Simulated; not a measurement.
# A ladder of settings on generalised stacking fault on (112) of a Nb-Li solid solution (54 atoms)

Aim: see how far forces, energy and pressure of generalised stacking fault on (112) of a Nb-Li solid solution (54 atoms) move when the settings change, and what each change costs. A setting counts as converged where the r.m.s. difference of forces stays under 1 % of the r.m.s. force.

Calculated with an electronic-structure code; Kohn-Sham DFT, PBE, PAW (set soft_2), plane waves.

Most raw output is cut from this account.

## Step 1: Set-up

The cell holds 54 atoms: 30 Nb and 24 Li. Cell: a = 8.820 Å, b = 4.801 Å, c = 25.206 Å, α = 90.0°, β = 86.1°, γ = 90.0°. It derives from Nb and Li. Bcc Nb lattice (a = 3.3949 Å, the value set for the mixture), cell with z along [112], 3 x 1 x 3 periods; the third cell vector is tilted by 0.583 of 1/2<111> (its sense, twinning or antitwinning, isn't checked) and lengthened by 0.2 Å, so the cell holds one fault; displaced by a Gaussian of 0.01 Å; 24 of 54 Nb sites given to Li at random (lattice constant by Vegard's rule between Nb and Li).

Limits known from the start: The cell is under 6 Å thick along one periodic direction, so every atom has periodic images of itself close by, which move with it. The host structure and its lattice constant were typed by rule, without a check against the phase diagram.

## Step 2: Plane-wave single point

This run is the reference for what follows, at a cutoff of 420 eV.

input.yaml

```yaml
crystal:
  lattice:
    - [8.82021, 0.0, 0.0]
    - [0.0, 4.80111, 0.0]
    - [1.715, 0.0, 25.14732]
  atoms:
    - { symbol: Nb, position: [0.47534, 0.99947, 0.99218] }
    - { symbol: Nb, position: [0.13936, 0.00111, 0.99115] }
    - { symbol: Li, position: [0.80825, 0.00176, 0.9917] }
    - { symbol: Nb, position: [0.76828, 0.49721, 0.05379] }
    - { symbol: Nb, position: [0.43445, 0.50134, 0.05439] }
    - { symbol: Li, position: [0.1012, 0.50079, 0.05474] }
    - { symbol: Li, position: [0.86684, 0.00146, 0.10948] }
    - { symbol: Li, position: [0.53287, 0.00013, 0.11046] }
[... 42 atom lines left out ...]
    - { symbol: Nb, position: [0.93775, 0.00062, 0.88076] }
    - { symbol: Nb, position: [0.70675, 0.49809, 0.93645] }
    - { symbol: Li, position: [0.37253, 0.50147, 0.93643] }
    - { symbol: Li, position: [0.0401, 0.50072, 0.93671] }
kpoints:
  mp_grid: { grid: [2, 4, 1] }
hamiltonian:
  xc: pbe
scf:
  occupations: { method: cold, width: 0.15 }
output:
  forces: true
  stress: true
  populations: true
  dos:
    method: { smearing: { sigma: 0.1 } }
    de: 0.1
    projected: { site_lists: { Li: [Li], Nb: [Nb] } }
  eigenvalues: true
  write_density: true
  write_potential: true
  volumetric_format: npy
```

Started as:

```console
> dft run input.yaml --threads 8 --pin off --max-ram 15872MiB --backend cpu --events-out ev --progress --plain --runs-dir out
```

Elapsed: 38 s, on 8 threads of AMD EPYC 7B13 (Zen 3), shared host; peak memory 5.8 GiB; 4.9 min of CPU time.

Read from the output:

```yaml
free_energy: -141451.9043 eV
free_energy_per_atom: -2619.4797 eV/atom
scf_cycles: 9
pressure: -10.44 GPa
r_m_s_force_component: 0.5075 eV/Å
longest_force: 2.514 eV/Å
fermi_energy: 9.197 eV
levels_partly_filled_by_over_2_per_cent: 58
spilling_of_the_projection: 0.008207
```

The r.m.s. force component of 0.51 eV/Å and the pressure of -10 GPa set the scale for the differences below.

## Step 3: Functional LDA

LDA has no gradient correction and tends to overbind.

This step: Kohn-Sham DFT, LDA, PAW (set soft_2), plane waves.

input.yaml, the sections that differ from step 2:

```yaml
hamiltonian:
  xc: lda
output:
  forces: true
  stress: true
  populations: true
  dos:
    method: { smearing: { sigma: 0.15 } }
    de: 0.1
    projected: { site_lists: { Li: [Li], Nb: [Nb] } }
  eigenvalues: true
# crystal, kpoints, scf: as in step 2
```

Wall time 35 s (8 threads); peak memory 5.7 GiB.

Forces differ from the reference by 97 meV/Å r.m.s., 19 % of their size; the pressure by -4.5 GPa.

## Step 4: Dispersion D3(BJ)

Semilocal functionals miss long-range dispersion, so a term for it is added. Such a term doesn't depend on the density, so the levels stay.

This step: Kohn-Sham DFT, PBE+D3(BJ), PAW (set soft_2), plane waves.

Changes to input.yaml since step 3:

```diff
@@ -10,3 +10,4 @@
 hamiltonian:
-  xc: lda
+  xc: pbe
+  dispersion: d3bj
 scf:
@@ -18,3 +19,3 @@
   dos:
-    method: { smearing: { sigma: 0.15 } }
+    method: { smearing: { sigma: 0.1 } }
     de: 0.1
```

It took 35 s on 8 threads; peak memory 5.8 GiB.

Forces differ from the reference by 9.7 meV/Å r.m.s., 1.9 % of their size; the pressure by -3.4 GPa.

## Step 5: Cutoff 500 eV

The basis is enlarged, to see how much basis error the reference still holds. It goes from 420 to 500 eV.

This step: Kohn-Sham DFT, PBE, PAW (set soft_2), plane waves.

input.yaml, the sections that differ from step 4:

```yaml
hamiltonian:
  xc: pbe
output:
  forces: true
  stress: true
  populations: true
  dos:
    method: { smearing: { sigma: 0.08 } }
    de: 0.1
    projected: { site_lists: { Li: [Li], Nb: [Nb] } }
  eigenvalues: true
basis:
  ecutwfc: "500 eV"
# crystal, kpoints, scf: as in step 4
```

Run time: 45 s. Hardware: 8 threads; peak memory 7.2 GiB; 5.8 min of CPU time.

Forces differ from the reference by 0.035 meV/Å r.m.s., 0.0069 % of their size, well within a tolerance of 1 %; the energy by -0.33 meV/atom.

## Step 6: Support functions high

With localised support functions most steps grow linearly with size, though the diagonalisation grows faster unless the density matrix is cut; this run measures error and cost at this size. The level high gives here a grid of 48×24×120 points and a radius of 4.83 Å.

This step: Kohn-Sham DFT, PBE, PAW (set soft_2), localised support functions (high).

input.yaml, the sections that differ from step 5:

```yaml
scf:
  occupations: { method: cold, width: 0.15 }
  eigensolver: { kind: { support_functions: { accuracy: high } } }
  mixing: { beta: 0.2 }
  max_iter: 150
output:
  forces: true
  stress: true
# crystal, kpoints, hamiltonian: as in step 5
# basis: removed
```

The job ended after 3.3 min (8 threads; peak memory 3.7 GiB).

The program notes that the band table was not solved further than the SCF left it and it switched symmetry off.

Keys that differ from the reference: support_functions.accuracy = "high", scf.max_iter = 150 and scf.mixing.beta = 0.2.

Forces differ from the reference by 0.10 meV/Å r.m.s., 0.020 % of their size, well within a tolerance of 1 %; the energy by -0.41 meV/atom. It took 3.3 min and 25 cycles; the reference's time can't be set against it, since the two runs asked for unlike analyses.

## Step 7: The ladder side by side

Differences are against the plane-wave reference (Kohn-Sham DFT, PBE, PAW (set soft_2), plane waves), whose r.m.s. force component is 0.508 eV/Å. Energies are set beside the reference only for runs with its functional, potentials and electron count. The program adds a Pulay correction for the finite basis to its stress, so pressure follows the cutoff otherwise than in a code without one. Times are for 8 threads of AMD EPYC 7B13 (Zen 3), shared host. The reference's time includes the DOS and grids, which some other runs skip.

```csv
run,"Δ force, r.m.s. (meV/Å)",share of r.m.s. force (%),Δ energy (meV/atom),Δ pressure (GPa),cycles,time,host memory (GiB)
reference,-,-,-,-,9,38 s,5.8
functional LDA,96.7,19.1,-,-4.53,9,35 s,5.7
dispersion D3(BJ),9.65,1.90,-,-3.39,9,35 s,5.8
cutoff 500 eV,0.035,0.0069,-0.330,-0.0017,9,45 s,7.2
support functions high,0.101,0.0198,-0.411,-0.0021,25,3.3 min,3.7
```

## Step 8: The reference in detail

With the settings judged, the reference run is read for its physics.

Length of the force by element:

```csv
element,coordination,atoms,mean length of the force (eV/Å),spread,least,most
Li,all,24,0.203,0.101,0.0696,0.456
Nb,all,30,0.897,0.739,0.0555,2.51
```

Density of states as counts of states in windows of 1 eV (from the Fermi level), total and the larger projections:

```csv
from (eV),to (eV),total,Nb d,Nb s,Li s
-14,-6,0.0,0.0,0.0,0.0
-6,-5,0.2,0.0,0.2,0.0
-5,-4,3.3,0.1,2.6,0.6
-4,-3,9.1,1.2,5.7,2.1
-3,-2,33.3,20.2,8.5,4.0
-2,-1,55.5,45.4,4.4,4.5
-1,0,70.1,60.1,3.2,3.8
0,1,53.6,42.6,3.0,3.0
```

The stored curve holds about 172 of the 462 electrons; the rest, give or take the few that broadening carries across the Fermi level, lie in deeper levels below its range.

The levels nearest the highest filled one (over half full), pooled over k-points and spins:

```csv
level less the highest filled one (eV),occupation
-0.0253,1.27
-0.018,1.20
-0.0163,1.18
-0.0146,1.17
-0.0013,1.03
0,1.02
0.0026,0.995
0.0054,0.967
0.0061,0.962
0.0125,0.899
0.014,0.885
0.0173,0.854
```

Electrostatic potential energy in the ca plane at fractional y = 0.000, with atoms of Nb and Li within 0.2 Å of it. With pseudopotentials it is smooth inside the atoms' cores, unlike the true potential.

Values in eV, 13 rows by 16 columns, each cell a mean:
```
 12   4   7  12   8  10   6 -20   6   8   5  10 -26 -40   6   3
 11 -13  -4  10   3   8   9  -5   8 -12 -34   6   5   2  10 -13
 11   2   4   3 -43 -12  11  11  11 -26 -63  -1   3   2  11   3
 12  11  12   0 -62 -27  10   9  12  -3 -26   4 -31 -39   8  10
 12   9  10   9 -17  -3   7 -13   9  10   7   9 -36 -50   5  -8
 11  -8  -1  11   7  10   8 -14   7  -1 -15   8  -1  -8   5 -51
  9  -5  -1   6 -24  -1  11   9  10 -25 -61   0   8   7   8 -40
 11  10  10  -1 -64 -25  10  11  11 -12 -45   1 -19 -22   9   2
 11   4   7   5 -38 -12   8  -4  10   8   2   8 -43 -52   7  10
  8 -37 -23  10   5   8   6 -20   7  11   9  11 -14 -23   8  -4
  5 -52 -41   9   8  10  11   3  10   4  -8  11   8   6  11 -10
  8 -11  -9   8 -13   4  11  10  11   3 -14   9  -6  -8  10   8
 12   9   9  10 -12   3  10   4  10  10   7   9 -40 -50   7  11
```
Columns run along c (16.0 Å, from fractional 0.04 to 0.68 of the cell; values clipped at the 3rd and 97th percentile), rows up along a (8.8 Å). Atoms in or near the plane, at fractional coordinates: Li at (0.11, 0.87), Li at (0.11, 0.53), Nb at (0.11, 0.20), Nb at (0.22, 0.74), Nb at (0.22, 0.40), Li at (0.22, 0.07), Li at (0.33, 0.60), Li at (0.33, 0.27), Li at (0.33, 0.94), Nb at (0.44, 0.80), Nb at (0.44, 0.47), Li at (0.44, 0.14), Nb at (0.55, 0.67), Nb at (0.55, 0.34) and more.

Valence density in the ca plane at fractional y = 0.000, with atoms of Nb and Li within 0.2 Å of it. It is the smooth field of the valence electrons, not physical close to the nuclei.

Ten even steps from '0' (0.0 e/Å³) to '9' (7.1 e/Å³), each cell a mean:
```
00262000000000001466300000000000011000026662
00394000000000000133100001100000000000036663
00021000013310000000000005920000000000014541
00000000036641000000000003610000011000001210
00000000146651000000000000000000354200000000
00000000035641000121000000000001566410000000
00000000002210001465200000000001566410000000
00000000000000002666300000000000244200013420
00262000000000001466300001100000011000026762
00394000000000000133100025531000000000026663
00021000012210000000000036652000000000014541
00000000036641000000000026652000011000001210
00000000146651000000000013431000254200000000
00000000025641000121000000000001566410000000
00000000002210001465100000000001466410000100
00000000000000002666300000000000244200013430
00262000000000001566300000000000011000026662
00494000000000000233100001200000000000026663
00021000000000000000000005920000000000014541
00000000003300000000000003620000011000001110
00000000007910000000000000000000354200000000
00000000002400000121000000000001566410000000
00000000000000001465200000000001466410000000
00000000000000002666300000000000244200013420
```
Columns run along c (16.0 Å, from fractional 0.29 to 0.92 of the cell), rows up along a (8.8 Å). Atoms in or near the plane, at fractional coordinates: Li at (0.33, 0.60), Li at (0.33, 0.27), Li at (0.33, 0.94), Nb at (0.44, 0.80), Nb at (0.44, 0.47), Li at (0.44, 0.14), Nb at (0.55, 0.67), Nb at (0.55, 0.34), Nb at (0.55, 0.00), Nb at (0.66, 0.54), Li at (0.66, 0.21), Li at (0.66, 0.87), Nb at (0.77, 0.74), Nb at (0.77, 0.41) and more.

Within 0.4 eV of the Fermi level the largest share is Nb d (88 % of the projected weight).

## Step 9: Distances and neighbours

These statistics describe the geometry on which the runs were made.

Density 4.61 g/cm³, 19.72 Å³ an atom.

g(r), total and by pair (bins of 0.2 Å):

```csv
r (Å),total,Nb-Nb,Nb-Li,Li-Li
2.80,0.25,0.34,0.28,0.00
3.00,7.04,6.75,7.22,6.97
3.20,0.00,0.00,0.00,0.00
3.40,3.79,4.09,3.37,4.36
3.60,0.06,0.07,0.04,0.11
3.80,0.06,0.07,0.04,0.11
4.00,0.11,0.24,0.00,0.19
4.20,0.10,0.10,0.13,0.00
4.40,0.00,0.00,0.00,0.00
4.60,0.01,0.00,0.03,0.00
4.80,3.77,4.53,2.79,5.02
5.00,0.00,0.00,0.00,0.00
5.20,0.39,0.35,0.44,0.32
5.40,0.00,0.00,0.00,0.00
5.60,5.39,5.15,5.58,5.20
5.80,1.64,1.76,1.56,1.66
6.00,0.24,0.18,0.28,0.24
6.20,0.00,0.00,0.00,0.00
6.40,0.23,0.30,0.17,0.25
6.60,0.11,0.11,0.11,0.10
6.80,1.10,1.08,1.13,1.05
7.00,0.00,0.00,0.00,0.00
7.20,0.03,0.04,0.02,0.06
7.40,3.06,3.06,3.04,3.09
7.60,3.03,2.93,3.12,2.96
7.80,0.17,0.21,0.13,0.19
```

The surroundings of Nb49, picked at random, nearest first, numbered as they follow in the input and with coordinates relative to it.

```csv
atom,x,y,z,distance (Å),Fx,Fy,Fz (eV/Å)
Nb49,0.00,0.00,0.00,0.00,0.09,-0.01,0.16
Nb50,-2.92,0.00,0.01,2.92,-0.35,0.00,-0.27
Nb46,-0.96,-2.40,-1.37,2.93,-0.24,-0.02,-0.16
Nb46,-0.96,2.40,-1.37,2.93,-0.24,-0.02,-0.16
Nb52,0.99,2.38,1.39,2.93,-0.49,0.02,0.75
Nb51,2.94,0.00,-0.01,2.94,0.31,0.04,-0.23
Nb43,1.00,-0.01,-2.77,2.94,-0.06,0.05,-0.27
Nb1,-0.95,-0.01,2.79,2.95,0.03,0.02,-0.04
Nb52,0.99,-2.42,1.39,2.96,-0.49,0.02,0.75
Nb44,-1.94,-0.02,-2.75,3.36,0.17,0.02,0.42
Li48,1.97,-2.39,-1.36,3.38,-0.03,-0.06,-0.20
Li53,-1.95,-2.40,1.39,3.39,-0.29,-0.01,0.20
Li53,-1.95,2.40,1.39,3.39,-0.29,-0.01,0.20
Li48,1.97,2.41,-1.36,3.40,-0.03,-0.06,-0.20
Li3,1.98,0.00,2.78,3.42,-0.01,-0.07,-0.08
```

## Step 10: Results

```json
{
 "free energy per atom": "-2619.4797 eV/atom",
 "density": "4.606 g/cm³",
 "pressure": "-10.44 GPa",
 "r.m.s. force component": "0.5075 eV/Å",
 "wall time of the 5 DFT runs": "5.9 min"
}
```

What this shows: Tightening the reference moves its forces by 0.0069 % with a cutoff of 500 eV, within the tolerance. No finished run tests a denser k-mesh on its own, so convergence there is open, and in a cell without a clear gap sampling can be the largest error. Of the other numerical variants, support functions high (0.020 %) stays within 1 % of the reference. Among the changes of functional, dispersion, potentials or spin set against this reference, functional LDA moves the forces most, by 97 meV/Å r.m.s. (19 %). At 54 atoms the run with support functions high takes roughly 5.2 times the time of plane waves (whose run also made extra analyses, so the like-for-like ratio is larger), in 25 SCF cycles against 9. Differences between support functions and plane waves include what basis error the plane-wave run still has.

58 levels are partly filled, by over 2 % (on the run's k-points), as in a metal.

Caveats: The geometry was built by rule, was displaced at random and isn't relaxed at this level: its force components are 0.51 eV/Å r.m.s. The pressure of -10 GPa says that the cell would shrink at this level of theory.

[Logs are printed without paths, hosts, clocks, repeated set-up lines and the standing remarks that a program may print on its own settings, such as how far it seeks lower states.]

[Hosts, paths, dates, database ids (printed as entryN), source tags and the programs' standing remarks are cut or masked in the printed files.]
